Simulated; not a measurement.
Computed results, one entry a study.

### Lattice dynamics of LuAlH6 (built on the sites of a database entry of LaAlH6)

It takes space group R-3m (No. 166, trigonal). The conventional cell has a = 6.016 Å, b = 6.016 Å, c = 5.792 Å, α = 90.00°, β = 90.00°, γ = 120.00°. Lu has 12 H at 2.17 to 2.22 Å nearest. Nearest to Al lie 6 H at 1.71 Å. Nearest to H lie 1 Al at 1.71 Å and 3 H at 1.87 to 2.19 Å and 2 Lu at 2.17 to 2.22 Å. Farther neighbours are not listed.

```xyz
8
Lattice="3.0080 1.7367 1.9308 -3.0080 1.7367 1.9308 0.0000 -3.4733 1.9308" Properties=species:S:1:pos:R:3 pbc="T T T"
Lu    0.0000    0.0000    2.8962
Al    0.0000    0.0000    0.0000
H     1.8795    1.0851    3.0341
H    -1.8795    1.0851    3.0341
H     0.0000   -2.1702    3.0342
H    -1.8795   -1.0851    2.7583
H     1.8795   -1.0851    2.7583
H     0.0000    2.1702    2.7583
```

| Quantity | Value |
| --- | --- |
| method | DFT LDA, scalar-relativistic, plane waves, PAW |
| program | unnamed code |
| settings of one run | cutoff 420 eV, 9×9×9 k-mesh, 3×3×3 q-mesh, fixed occupations |
| cost | 8 runs, 16 min in all on 4 threads of Intel Xeon 6975P-C (Granite Rapids), shared host (the runs of this entry) |
| notes | The structure was built from a prototype and need not be the compound’s stable phase. The program’s warnings: phonon interpolation lacks quadrupole term and vibrations at or below zero. The program warns that the interpolation holds no quadrupole term, so branches close to Γ can be off in this crystal. Spin-orbit coupling is left out, which can matter for the heavy elements here. The starting cell was built on a prototype and not taken from a measurement, so the phase need not exist. With the field response the log warns that the k mesh is coarse for the force constants too, so the frequencies may not be converged. These are harmonic frequencies at zero temperature: anharmonic shifts, linewidths and thermal expansion are left out. |
| space group after relaxation (within 0.01 Å) | R-3m |
| volume per atom | 7.56 Å³ |
| gap on the k-mesh | 1.67 eV |
| highest optical mode at the zone centre (no LO-TO term) | 1725 cm⁻¹ |
| top of the zone-centre spectrum with the field | 1725 cm⁻¹ |
| lowest optical zone-centre mode | -295 cm⁻¹ |
| mean high-frequency dielectric constant | 8.42 |
| largest Born charge (third of the trace) | 4.20 e |
| lowest mode on the q mesh (acoustic modes at Γ apart) | -295 cm⁻¹ |
| highest frequency on the path or at a solved wavevector | 1725 cm⁻¹ |
| imaginary modes on the 3×3×3 q mesh | yes |

Modes are clearly imaginary (beyond 10i cm⁻¹) at 1 of the 6 irreducible wavevectors, most at Γ (295.4i cm⁻¹), so this structure is not a minimum of the energy. Without the field, the optical modes at Γ span -295 to 1725 cm⁻¹ (negative means imaginary).

[Logs are printed without paths, hosts, clocks, repeated set-up lines and the standing remarks that a program may print on its own settings, such as how far it seeks lower states.]

[Hosts, paths, dates, database ids (printed as entryN), source tags and the programs' standing remarks are cut or masked in the printed files.]
